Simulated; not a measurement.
Records of electronic-structure calculations.

**A hypothetical structure for TiMn4As3**

It takes space group P-6m2 (No. 187, hexagonal). Conventional cell: a = 3.607 Å, b = 3.607 Å, c = 11.009 Å, α = 90.00°, β = 90.00°, γ = 120.00°. Nearest to As lie 6 Mn at 2.41 to 2.55 Å and 3 Ti at 3.41 Å. Nearest to As lie 6 Mn at 2.47 Å. Nearest to Mn lie 3 As at 2.41 Å and 3 Ti at 2.56 Å and 1 Mn at 2.69 Å. Nearest to Mn lie 6 As at 2.47 to 2.55 Å and 2 Mn at 2.64 to 2.69 Å. Nearest to Ti lie 6 Mn at 2.56 Å and 6 As at 3.41 Å. Farther neighbours are not listed.

```
As Mn Ti
1.0
     3.60697    0.00000    0.00000
    -1.80348    3.12373    0.00000
     0.00000    0.00000   11.00937
As Mn Ti
3 4 1
Direct
  0.33333 0.66667 0.75427
  0.33333 0.66667 0.24573
  0.66667 0.33333 0.50000
  0.00000 0.00000 0.86431
  0.00000 0.00000 0.37991
  0.00000 0.00000 0.62009
  0.00000 0.00000 0.13569
  0.66667 0.33333 0.00000
```

```
method               : DFT, PBE, plane-wave PAW, files of the set soft_1, scalar-relativistic, ferromagnetic start, cell and ions relaxed at zero pressure; PAW set soft_1
program              : unnamed code
settings             : cutoff 420 eV, 8×8×3 k-mesh, Fermi-Dirac occupations, smearing width 0.05 eV, collinear spin, PAW set soft 1, starting moments 0 0 0 4 4 4 4 1 μB
cost                 : 1 run, 2.8 min in all on 4 threads of Arm Neoverse V1, shared host (the runs of this entry)
notes                : In doubt: warnings of the run leave room for a lower electronic state, so energies may not be the lowest and differences between runs may mislead. The run is spin-polarised, with a total moment of 8.11 μB a cell (absolute 10.98). The program’s warnings: other magnetic order and seeded moment not kept. The program estimates, without running it, that another magnetic order lies lower than the one relaxed here.
space group, relaxed : P-6m2
conventional cell    : a = 3.607, b = 3.607, c = 11.009 Å; α = 90.0°, β = 90.0°, γ = 120.0°
volume per atom      : 15.51 Å³ (guess 15.74)
total moment         : 8.11 μB in the cell of 8 atoms
```

TiMn4As3 relaxes to P-6m2 with a = 3.607, b = 3.607 and c = 11.009 Å. The guessed volume was 2 % too large.

[Logs are printed without paths, hosts, clocks, repeated set-up lines and the standing remarks that a program may print on its own settings, such as how far it seeks lower states.]

[Hosts, paths, dates, database ids (printed as entryN), source tags and the programs' standing remarks are cut or masked in the printed files.]
